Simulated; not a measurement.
# Zr2NS2 MXene bilayer (AA) in a perpendicular field, part 2 of 3

Aim: how the Zr2NS2 MXene bilayer (AA) screens a field along its normal, and what the field does to its bands. A positive field points along +c.

Plane-wave DFT, LDA, built-in PAW.

So far. Step 2 (Relaxation): The lattice constant a goes from 3.217 to 3.372 Å.

## 3. Atoms held, field 0, start network

A sawtooth potential applies the field, turning back in the middle of the vacuum. With the dipole correction the typed value is the field outside the slab. The induced dipole is small, so the SCF threshold is tight.

The cell differs from the one that the last finished run ended in (c 61.997 → 32.208 Å).

Contents of input.yaml:

```yaml
crystal:
  lattice:
    - [3.3717655186, 0.0, 0.0]
    - [-1.6858827593, 2.9200345947, 0.0]
    - [0.0, 0.0, 32.2084734101]
  atoms:
    - { symbol: S, position: [0.3333333333, 0.6666666667, 0.2794295739] }
    - { symbol: Zr, position: [0.6666666667, 0.3333333333, 0.3280310114] }
    - { symbol: "N", position: [0.0, 0.0, 0.3673212951] }
    - { symbol: Zr, position: [0.3333333333, 0.6666666667, 0.4068022028] }
    - { symbol: S, position: [0.6666666667, 0.3333333333, 0.4554701668] }
    - { symbol: S, position: [0.3333333333, 0.6666666667, 0.5445298332] }
    - { symbol: Zr, position: [0.6666666667, 0.3333333333, 0.5931977972] }
    - { symbol: "N", position: [0.0, 0.0, 0.6326787049] }
    - { symbol: Zr, position: [0.3333333333, 0.6666666667, 0.6719689886] }
    - { symbol: S, position: [0.6666666667, 0.3333333333, 0.7205704261] }
kpoints:
  mp_grid: { grid: [18, 18, 1] }
  band_path:
    path: [[0, 0, 0], [0.5, 0, 0], [0.33333333, 0.33333333, 0], [0, 0, 0]]
    npoints: 16
hamiltonian:
  xc: lda
scf:
  occupations: { method: fermi_dirac, width: 0.05 }
  convergence: { dr2_threshold: 1.0e-10 }
efield:
  axis: 3
  dipole_correction: true
  ramp_position: 0.97
  ramp_width: 0.06
  amplitude: 0
output:
  dos: { projected: true, e_range: [-6, 5] }
  bader: true
  write_potential: true
  write_density: true
  volumetric_format: npy
  elf: true
```

Run with:

```bash
dft run input.yaml --threads 4 --pin off --max-ram 12288MiB --backend cpu --events-out ev --progress --plain --runs-dir out
```

Numbers of over 12 decimals in the logs are rounded to 6 here.

Log:

```text
[...]
Crystal: 10 atoms, lattice volume = 317.114 Å³
Basis set: ecut = 420 eV, 6263 PW (Γ)
Bands: 51, of which v1, the nominal top of the filled ones, is band 41 counted from 1 (40 counted from 0)
Symmetry: 6 space group operations
k-points: 37 of 324 (time reversal used)
[...]
SCF iter   1: F=—  HF=-20552.457579 eV  |F-HF|=—  |Δ(HF+E_count)|=         —  Δρ=7.62e-3  dr2=2.50e-1  ethr=1.77e-3  p=0.000 e·Å  D=1.72e-13 V/Å  ΔV_dip=-0.00 eV  dr2_dipole=1.64e-5  V_vac-E_F(+/−)=6.40/6.40 eV  ⟨swp⟩=7.6  Hψ=8444  notcnv=0  defer=48
efield: sawtooth ramp at fractional position 0.9700 (set: `efield.ramp_position`, or a place that a band, a saddle search or an elastic batch's reference lends), width 0.0600; the density the first Hamiltonian is built on has a dipole p = 0.000 e·Å; the dipole correction subtracts the counter field D = 1.72e-13 V/Å, which shifts the + side's vacuum level by -0.00 eV against the − side's; the planar-averaged density in the ramp window peaks in size at 1.9e-5 e/Å³
[...]
SCF iter   2: F=—  HF=-20552.458678 eV  |F-HF|=—  |Δ(HF+E_count)|=   1.10e-3  Δρ=8.00e-3  dr2=2.31e-1  ethr=3.05e-4  p=0.000 e·Å  D=5.63e-5 V/Å  ΔV_dip=-0.00 eV  dr2_dipole=2.54e-5  V_vac-E_F(+/−)=5.98/5.98 eV  ⟨swp⟩=3.4  Hψ=3618  notcnv=0  defer=97
[...]
SCF iter  10: F=-20552.410368 eV  HF=-20552.410368 eV  |F-HF|=2.91e-11  |Δ(HF+E_count)|=  2.55e-11  Δρ=8.15e-8  dr2=1.46e-11  ethr=1.00e-12  p=0.000 e·Å  D=2.74e-8 V/Å  ΔV_dip=-0.00 eV  dr2_dipole=1.44e-13  V_vac-E_F(+/−)=6.05/6.05 eV  ⟨swp⟩=12.9  Hψ=6169  notcnv=0
SCF 1 converged in 10 iterations: F = -20552.410368 eV  dr2 = 1.46e-11
[...]
NSCF: frozen V_eff on 49 k-points
efield: sawtooth ramp at fractional position 0.9700 (kept from the solve that this one continues, or follows in the run), width 0.0600; the density the first Hamiltonian is built on has a dipole p = 0.000 e·Å; the dipole correction subtracts the counter field D = 2.74e-8 V/Å, which shifts the + side's vacuum level by -0.00 eV against the − side's; the planar-averaged density in the ramp window peaks in size at 3.4e-8 e/Å³
[...]
SCF converged after 10 iterations
Free energy (F): -20552.410368 eV
[...]
Internal energy: -20552.388678 eV  (E = F + TS)
E sigma→0 (E₀):  -20552.399523 eV
Entropy (-TS):   -0.021690 eV (-2.169 meV/atom)
Fermi energy:    3.076361 eV
Dipole field:    D = -0.000000 V/Å  (p = -0.000001 e·Å, saw-weighted, corrected)
Work function:   Φ+ = 6.0472 eV   Φ− = 6.0471 eV
Levels:          The Fermi level and band energies are counted from a zero that moves with the ramp; work functions are not
[...]
--- Band table (eV; the first three rows and the last of 37) ---
  k-point 0: bands = [... 37 lower, 2.5556, 2.6131, 2.6131, 3.5799, 3.5799, 3.5925, 3.5925, 3.9767, ... 6 higher]
  k-point 1: bands = [... 37 lower, 2.2911, 2.3923, 2.4487, 3.5910, 3.6324, 3.7541, 3.7779, 4.0339, ... 6 higher]
  k-point 2: bands = [... 37 lower, 2.0722, 2.1071, 2.1660, 3.3695, 3.4611, 4.0782, 4.1123, 4.2515, ... 6 higher]
  k-point 36: bands = [... 37 lower, 0.4750, 0.7802, 0.7802, 4.5309, 4.5309, 4.5572, 4.5572, 4.9080, ... 6 higher]
--- Bader charges: 10 sites ---
  site symbol  charge [e]  shift [e]
     0      S     -0.9525     0.0008
     1     Zr      1.8572     0.0013
     2      N     -1.8040     0.0010
     3     Zr      1.8492     0.0013
     4      S     -0.9498     0.0008
     5      S     -0.9498     0.0008
     6     Zr      1.8492     0.0013
     7      N     -1.8040     0.0010
     8     Zr      1.8572     0.0013
     9      S     -0.9525     0.0008
  estimated error of the sums over rays = 8.1e-4 e
```

Run time: 41 s. Hardware: 4 threads of Intel Xeon Platinum 8488C (Sapphire Rapids), shared host; peak memory 1.2 GiB; 2.7 min of CPU time.

This step gave:

```
energy at zero smearing   : -20552.3995 eV
work function, upper face : 6.047 eV
dipole along the normal   : -6.62e-7 e·Å
```

Running mean over a fixed 2.5 Å (it still follows the layers) of the planar mean; the ramp of the sawtooth is left out. Electron's electrostatic potential energy less the Fermi level against z:

| z (Å) | electron's electrostatic potential energy less the Fermi level (eV) |
| --- | --- |
| 4 | 6.05 |
| 5 | 6.05 |
| 6 | 6.03 |
| 7 | 5.50 |
| 8 | 1.44 |
| 9 | -3.95 |
| 10 | -9.80 |
| 11 | -10.4 |
| 12 | -10.5 |
| 13 | -10.2 |
| 14 | -8.88 |
| 15 | -1.88 |
| 16 | 1.05 |
| 17 | -0.930 |
| 18 | -7.60 |
| 19 | -10.1 |
| 20 | -10.5 |
| 21 | -10.5 |
| 22 | -9.95 |
| 23 | -5.62 |
| 24 | 0.414 |
| 25 | 4.97 |
| 26 | 6.00 |
| 27 | 6.05 |
| 28 | 6.05 |

The density of states has structure finer than the step of the table below, so its rows give means over 0.25 eV, whole bins alone (the curve runs from -6 to 1.99 eV). Peaks (eV: height): -5.500: 8.02, -4.790: 28.4, -4.480: 40.2, -4.180: 16.9, -3.850: 21.6, -2.860: 13.8, -2.220: 15.5.

Table of density of states by energy, zero at the Fermi level; means over each step:

energy (eV), density of states (states/eV a cell) and a bar from the least value:
```
    -5.75        3.7 ####
    -5.50        6.2 ##########
    -5.25        3.0 ##
    -5.00        5.8 #########
    -4.75       10.6 ####################
    -4.50       15.0 ##############################
    -4.25        6.8 ###########
    -4.00        6.3 ##########
    -3.75       11.4 ######################
    -3.50        3.8 ####
    -3.25        4.6 ######
    -3.00        5.8 #########
    -2.75        7.2 ############
    -2.50        7.6 #############
    -2.25       10.0 ##################
    -2.00       10.7 ####################
    -1.75       10.6 ####################
    -1.50        6.7 ###########
    -1.25        3.3 ###
    -1.00        2.2 
    -0.75        2.3 
    -0.50        2.1 
    -0.25        2.2 
     0.00        2.5 #
     0.25        3.0 ##
     0.50        2.8 ##
     0.75        2.5 #
     1.00        2.9 ##
     1.25        2.7 #
     1.50        3.0 ##
     1.75        4.9 ######
```

Projected DOS per atom over height of the atomic layer and energy from the Fermi level. Layers: S Zr N Zr S S Zr N Zr S from below.

Ten even steps from '_' (0.07 states/eV) to '@' (2.83 states/eV), each cell a mean:
```
__--__::____::__--__
__..__..____..__..__
__..__..____..__..__
__..__..____..__..__
__..__..____..__..__
__..__..____..__..__
____________________
____________________
..______....______..
--______----______--
**......****......**
++..__::****::__..++
==..__..----..__..==
==..__..::::..__..==
..____..::::..____..
==......----......==
--::::..----..::::--
__::@@::....::@@::__
..::##::....::##::..
____--________--____
__..==..____..==..__
__..::..____..::..__
```
Columns: height of the atomic layer (Å) from 9 to 23.2 (not evenly spaced); rows upwards: energy from the Fermi level (eV) from -5.96 to 1.96.

Electronic bands along the path, in eV, zero at the Fermi level:

| point | band 37 | band 38 | band 39 | band 40 | band 41 | band 42 | band 43 | band 44 |
| --- | --- | --- | --- | --- | --- | --- | --- | --- |
| Γ | -0.52 | -0.52 | -0.46 | -0.46 | 0.50 | 0.50 | 0.52 | 0.52 |
| halfway | -1.69 | -1.64 | -1.36 | -1.27 | -0.57 | -0.35 | 1.80 | 1.83 |
| M | -2.00 | -1.89 | -1.46 | -1.34 | -1.14 | -0.98 | 1.56 | 1.73 |
| halfway | -2.38 | -2.24 | -2.13 | -1.82 | -0.08 | 0.02 | 2.34 | 2.49 |
| K | -2.60 | -2.60 | -2.30 | -2.30 | 1.45 | 1.45 | 1.48 | 1.48 |
| halfway | -2.00 | -1.90 | -1.75 | -1.58 | 0.28 | 0.57 | 0.69 | 0.71 |
| Γ | -0.52 | -0.52 | -0.46 | -0.46 | 0.50 | 0.50 | 0.52 | 0.52 |

Electrostatic potential energy in the ca plane at fractional y = 0.333, with atoms of Zr and S within 0.2 Å of it. With pseudopotentials it is smooth inside the atoms' cores, unlike the true potential.

Ten even steps from '0' (-48 eV) to '9' (9 eV), each cell a mean:
```
99999999999999999875446888888876689999999874
99999999999999999851003788888842248999998730
99999999999999999730001689998733327999998610
99999999999999999740002688998732237999998620
99999999999999999863125788888864468999998752
99999999999999998887667888877888899999998876
99999999999999988888888888766789999999988888
99999999999999988888889888766789999999888888
99999999999999988888788888777889999999988888
```
Columns run along c (16.0 Å, from fractional 0.10 to 0.60 of the cell; values clipped at the 3rd and 97th percentile), rows up along a (3.4 Å). Atoms in or near the plane, at fractional coordinates: Zr at (0.33, 0.67), S at (0.46, 0.67), Zr at (0.59, 0.67).

ELF in the ca plane at fractional y = 0.333, with atoms of Zr and S within 0.2 Å of it. It is the smooth field of the valence electrons, not physical close to the nuclei.

Ten even steps from '0' (0.00) to '9' (0.92), each cell a mean:
```
22111479998401355324652232112589998641000000
12224787689720112148786212125886699863100000
11235773069830000167258312236861189974100000
11224785379820011168577212236873499974100000
12112588899610234236774122113788899752000000
43111257886202567532321342111368876420000000
63223123331004788863113652232123321000000000
64233111210014788864124653232112110000000000
53111136653103678742112452121246654210000000
```
Columns run along c (16.0 Å, from fractional 0.36 to 0.86 of the cell), rows up along a (3.4 Å). Atoms in or near the plane, at fractional coordinates: S at (0.46, 0.67), Zr at (0.59, 0.67), S at (0.72, 0.67).

Valence density in the ca plane at fractional y = 0.333, with atoms of Zr and S within 0.2 Å of it. It is the smooth field of the valence electrons, not physical close to the nuclei.

Values in e/Å³, 5 rows by 16 columns, each cell a mean:
```
0.0 0.0 0.0 0.0 0.0 0.1 0.5 2.0 0.5 0.2 0.4 0.9 0.4 0.1 0.2 1.1
0.0 0.0 0.0 0.0 0.0 0.1 0.9 3.8 1.1 0.1 0.5 0.8 0.7 0.1 0.1 2.4
0.0 0.0 0.0 0.0 0.0 0.1 0.5 2.2 0.5 0.2 0.4 0.9 0.4 0.1 0.2 1.2
0.0 0.0 0.0 0.0 0.0 0.3 0.4 0.2 0.3 0.4 0.4 0.2 0.1 0.1 0.4 0.3
0.0 0.0 0.0 0.0 0.0 0.3 0.4 0.2 0.3 0.4 0.4 0.2 0.1 0.1 0.4 0.3
```
Columns run along c (16.0 Å, from fractional 0.10 to 0.60 of the cell), rows up along a (3.4 Å). Atoms in or near the plane, at fractional coordinates: Zr at (0.33, 0.67), S at (0.46, 0.67), Zr at (0.59, 0.67).

The work function of the upper face is 6.05 eV.

## 4. Single point, field 0.1 V/Å

Changes to input.yaml since step 3:

```diff
@@ -29,8 +29,6 @@
   dipole_correction: true
-  ramp_position: 0.97
-  ramp_width: 0.06
-  amplitude: 0
+  ramp_position: 0.9612
+  ramp_width: 0.0776
+  amplitude: 0.1
 output:
-  dos: { projected: true, e_range: [-6, 5] }
-  bader: true
   write_potential: true
@@ -38,2 +36 @@
   volumetric_format: npy
-  elf: true
```

Log:

```text
[...]
Crystal: 10 atoms, lattice volume = 317.114 Å³
Basis set: ecut = 420 eV, 6263 PW (Γ)
Bands: 51, of which v1, the nominal top of the filled ones, is band 41 counted from 1 (40 counted from 0)
Symmetry: 6 space group operations
k-points: 37 of 324 (time reversal used)
[...]
k-point 0: bands = [... 37 lower, 2.5552, 2.6131, 2.6131, 3.5795, 3.5795, 3.5925, 3.5925, 3.9764, ... 6 higher]
  k-point 1: bands = [... 37 lower, 2.2912, 2.3918, 2.4488, 3.5907, 3.6323, 3.7538, 3.7778, 4.0336, ... 6 higher]
  k-point 2: bands = [... 37 lower, 2.0721, 2.1067, 2.1660, 3.3692, 3.4609, 4.0778, 4.1122, 4.2512, ... 6 higher]
  k-point 36: bands = [... 37 lower, 0.4899, 0.7796, 0.7805, 4.5297, 4.5317, 4.5534, 4.5606, 4.9077, ... 6 higher]
[key lines of the parts left out:]
SCF converged after 12 iterations
Free energy (F): -20552.414734 eV
Fermi energy:    3.076132 eV
Dipole field:    D = 0.049826 V/Å  (p = 0.087319 e·Å, saw-weighted, corrected)
```

Wall time 22 s (4 threads); peak memory 1.1 GiB.

The dipole is 0.0873 e·Å.

## 5. Single point, field -0.1 V/Å

Changes to input.yaml since step 4:

```diff
@@ -31,3 +31,3 @@
   ramp_width: 0.0776
-  amplitude: 0.1
+  amplitude: -0.1
 output:
```

Log:

```text
[...]
Crystal: 10 atoms, lattice volume = 317.114 Å³
Basis set: ecut = 420 eV, 6263 PW (Γ)
Bands: 51, of which v1, the nominal top of the filled ones, is band 41 counted from 1 (40 counted from 0)
Symmetry: 6 space group operations
k-points: 37 of 324 (time reversal used)
[...]
k-point 0: bands = [... 37 lower, 2.5552, 2.6131, 2.6131, 3.5795, 3.5795, 3.5925, 3.5925, 3.9764, ... 6 higher]
  k-point 1: bands = [... 37 lower, 2.2912, 2.3918, 2.4488, 3.5907, 3.6323, 3.7538, 3.7778, 4.0336, ... 6 higher]
  k-point 2: bands = [... 37 lower, 2.0721, 2.1067, 2.1660, 3.3692, 3.4609, 4.0778, 4.1122, 4.2512, ... 6 higher]
  k-point 36: bands = [... 37 lower, 0.4899, 0.7796, 0.7805, 4.5297, 4.5317, 4.5534, 4.5606, 4.9077, ... 6 higher]
[key lines of the parts left out:]
SCF converged after 12 iterations
Free energy (F): -20552.414734 eV
Fermi energy:    3.076132 eV
Dipole field:    D = -0.049826 V/Å  (p = -0.087319 e·Å, saw-weighted, corrected)
```

Elapsed: 22 s, on 4 threads; peak memory 1.1 GiB; 86 s of CPU time.

The dipole is -0.0873 e·Å.

## 6. Single point, field 0.5 V/Å

Changes to input.yaml since step 5:

```diff
@@ -29,5 +29,5 @@
   dipole_correction: true
-  ramp_position: 0.9612
-  ramp_width: 0.0776
-  amplitude: -0.1
+  ramp_position: 0.9105
+  ramp_width: 0.179
+  amplitude: 0.5
 output:
```

Log:

```text
[...]
Crystal: 10 atoms, lattice volume = 317.114 Å³
Basis set: ecut = 420 eV, 6263 PW (Γ)
Bands: 51, of which v1, the nominal top of the filled ones, is band 41 counted from 1 (40 counted from 0)
Symmetry: 6 space group operations
k-points: 37 of 324 (time reversal used)
[...]
k-point 0: bands = [... 37 lower, 2.5439, 2.6143, 2.6143, 3.5706, 3.5706, 3.5908, 3.5908, 3.9681, ... 6 higher]
  k-point 1: bands = [... 37 lower, 2.2925, 2.3812, 2.4494, 3.5830, 3.6291, 3.7454, 3.7756, 4.0255, ... 6 higher]
  k-point 2: bands = [... 37 lower, 2.0706, 2.0969, 2.1664, 3.3622, 3.4571, 4.0697, 4.1097, 4.2432, ... 6 higher]
  k-point 36: bands = [... 37 lower, 0.5449, 0.7726, 0.7772, 4.5201, 4.5288, 4.5354, 4.5697, 4.9010, ... 6 higher]
[key lines of the parts left out:]
SCF converged after 13 iterations
Free energy (F): -20552.519528 eV
Fermi energy:    3.070550 eV
Dipole field:    D = 0.249182 V/Å  (p = 0.436687 e·Å, saw-weighted, corrected)
```

Elapsed: 24 s, on 4 threads; peak memory 1.1 GiB; 93 s of CPU time.

The dipole is 0.437 e·Å.

## 7. Atoms held, field -0.3 V/Å

Changes to input.yaml since step 6:

```diff
@@ -29,6 +29,8 @@
   dipole_correction: true
-  ramp_position: 0.9105
-  ramp_width: 0.179
-  amplitude: 0.5
+  ramp_position: 0.959
+  ramp_width: 0.0821
+  amplitude: -0.3
 output:
+  dos: { projected: true, e_range: [-6, 5] }
+  bader: true
   write_potential: true
@@ -36 +38,2 @@
   volumetric_format: npy
+  elf: true
```

Log:

```text
[...]
Crystal: 10 atoms, lattice volume = 317.114 Å³
Basis set: ecut = 420 eV, 6263 PW (Γ)
Bands: 51, of which v1, the nominal top of the filled ones, is band 41 counted from 1 (40 counted from 0)
Symmetry: 6 space group operations
k-points: 37 of 324 (time reversal used)
[...]
--- Bader charges: 10 sites ---
  site symbol  charge [e]  shift [e]
     0      S     -0.9387     0.0008
     1     Zr      1.8586     0.0013
     2      N     -1.8033     0.0010
     3     Zr      1.8495     0.0013
     4      S     -0.9494     0.0008
     5      S     -0.9503     0.0008
     6     Zr      1.8489     0.0013
     7      N     -1.8048     0.0010
     8     Zr      1.8558     0.0013
     9      S     -0.9663     0.0008
  estimated error of the sums over rays = 8.2e-4 e
[key lines of the parts left out:]
SCF converged after 12 iterations
Free energy (F): -20552.449663 eV
Fermi energy:    3.074525 eV
Dipole field:    D = -0.149488 V/Å  (p = -0.261974 e·Å, saw-weighted, corrected)
```

The job ended after 43 s (4 threads; peak memory 1.1 GiB).

The dipole is -0.262 e·Å.

## 8. Response, atoms held

This step: plane-wave DFT, LDA, built-in PAW; response to a field along the normal, atoms held.

The dipoles give the slope, and the difference of two potentials shows where the field is screened.

This step gave:

```
equivalent conductor thickness p/(ε₀AE) : 16.05 Å
distance between the outer atoms        : 14.21 Å
```

The dipole of the cell by applied field:

| applied field (V/Å) | dipole of the cell (e·Å) |
| --- | --- |
| -0.300 | -0.262 |
| -0.100 | -0.0873 |
| 0.000 | -6.6e-7 |
| 0.100 | 0.0873 |
| 0.500 | 0.437 |

Local field over the applied field, running mean. From the potentials at -0.1 and 0.1 V/Å; running mean over 2.5 Å. Table of local field over applied field by z:

| z (Å) | local field over applied field |
| --- | --- |
| 5 | 0.998 |
| 6 | 0.978 |
| 7 | 0.838 |
| 8 | 0.503 |
| 9 | 0.170 |
| 10 | 0.0464 |
| 11 | 0.0358 |
| 12 | 0.0210 |
| 13 | 0.00296 |
| 14 | 3.8e-4 |
| 15 | -0.00610 |
| 16 | -0.0105 |
| 17 | -0.00780 |
| 18 | -4.8e-4 |
| 19 | 0.00147 |
| 20 | 0.0161 |
| 21 | 0.0352 |
| 22 | 0.0418 |
| 23 | 0.124 |
| 24 | 0.427 |
| 25 | 0.778 |
| 26 | 0.964 |
| 27 | 0.997 |
| 28 | 1.000 |

Electrons, planar mean, per unit field. Induced electron density against z:

| z (Å) | induced electron density (e/Å³ per V/Å) |
| --- | --- |
| 4.5 | 1.9e-6 |
| 5.0 | 7.2e-6 |
| 5.5 | 2.6e-5 |
| 6.0 | 9.2e-5 |
| 6.5 | 3.0e-4 |
| 7.0 | 9.0e-4 |
| 7.5 | 0.00221 |
| 8.0 | 0.00371 |
| 8.5 | 0.00262 |
| 9.0 | 6.5e-4 |
| 9.5 | 5.7e-4 |
| 10.0 | -5.5e-4 |
| 10.5 | -1.6e-4 |
| 11.0 | 1.3e-4 |
| 11.5 | 2.1e-4 |
| 12.0 | 3.3e-4 |
| 12.5 | -5.5e-5 |
| 13.0 | 4.7e-5 |
| 13.5 | -4.2e-5 |
| 14.0 | 3.4e-5 |
| 14.5 | 3.1e-6 |
| 15.0 | 5.8e-5 |
| 15.5 | 1.3e-4 |
| 16.0 | 2.8e-5 |
| 16.5 | -9.8e-5 |
| 17.0 | -1.1e-4 |
| 17.5 | 5.2e-6 |
| 18.0 | -3.6e-5 |
| 18.5 | 1.4e-5 |
| 19.0 | -1.0e-5 |
| 19.5 | 2.9e-5 |
| 20.0 | -7.9e-5 |
| 20.5 | -3.3e-4 |
| 21.0 | -2.2e-4 |
| 21.5 | -7.3e-5 |
| 22.0 | 6.2e-4 |
| 22.5 | -1.2e-4 |
| 23.0 | -7.3e-4 |
| 23.5 | -0.00143 |
| 24.0 | -0.00375 |
| 24.5 | -0.00293 |
| 25.0 | -0.00135 |
| 25.5 | -4.8e-4 |
| 26.0 | -1.5e-4 |
| 26.5 | -4.5e-5 |
| 27.0 | -1.2e-5 |
| 27.5 | -3.4e-6 |
| 28.0 | -9.1e-7 |

By hand: between -0.1 and 0.1 V/Å the dipole changes by 0.1746 e·Å, a slope of 0.8732 e·Å²/V. A perfect conductor of thickness t has p = ε₀AEt, so t = 180.95 × 0.8732 / 9.846 = 16.05 Å (e/ε₀ = 180.95 V·Å, A in Å²).

The induced dipole is that of a conductor 16.05 Å thick.

(Part 2 of 3 ends here.)

[Logs are printed without paths, hosts, clocks, repeated set-up lines and the standing remarks that a program may print on its own settings, such as how far it seeks lower states.]

[Hosts, paths, dates, database ids (printed as entryN), source tags and the programs' standing remarks are cut or masked in the printed files.]

[Maps of the electrostatic potential energy from the program leave out the sawtooth potential of an applied field or a dipole correction, so their vacuum need not be flat; planar profiles and work functions include it.]

[The density of states shown here was stored with 400 of the rows of the run's finer table, so its peaks can read low, often by over a quarter, or be missed, and its means over a window can be off by a tenth or more.]
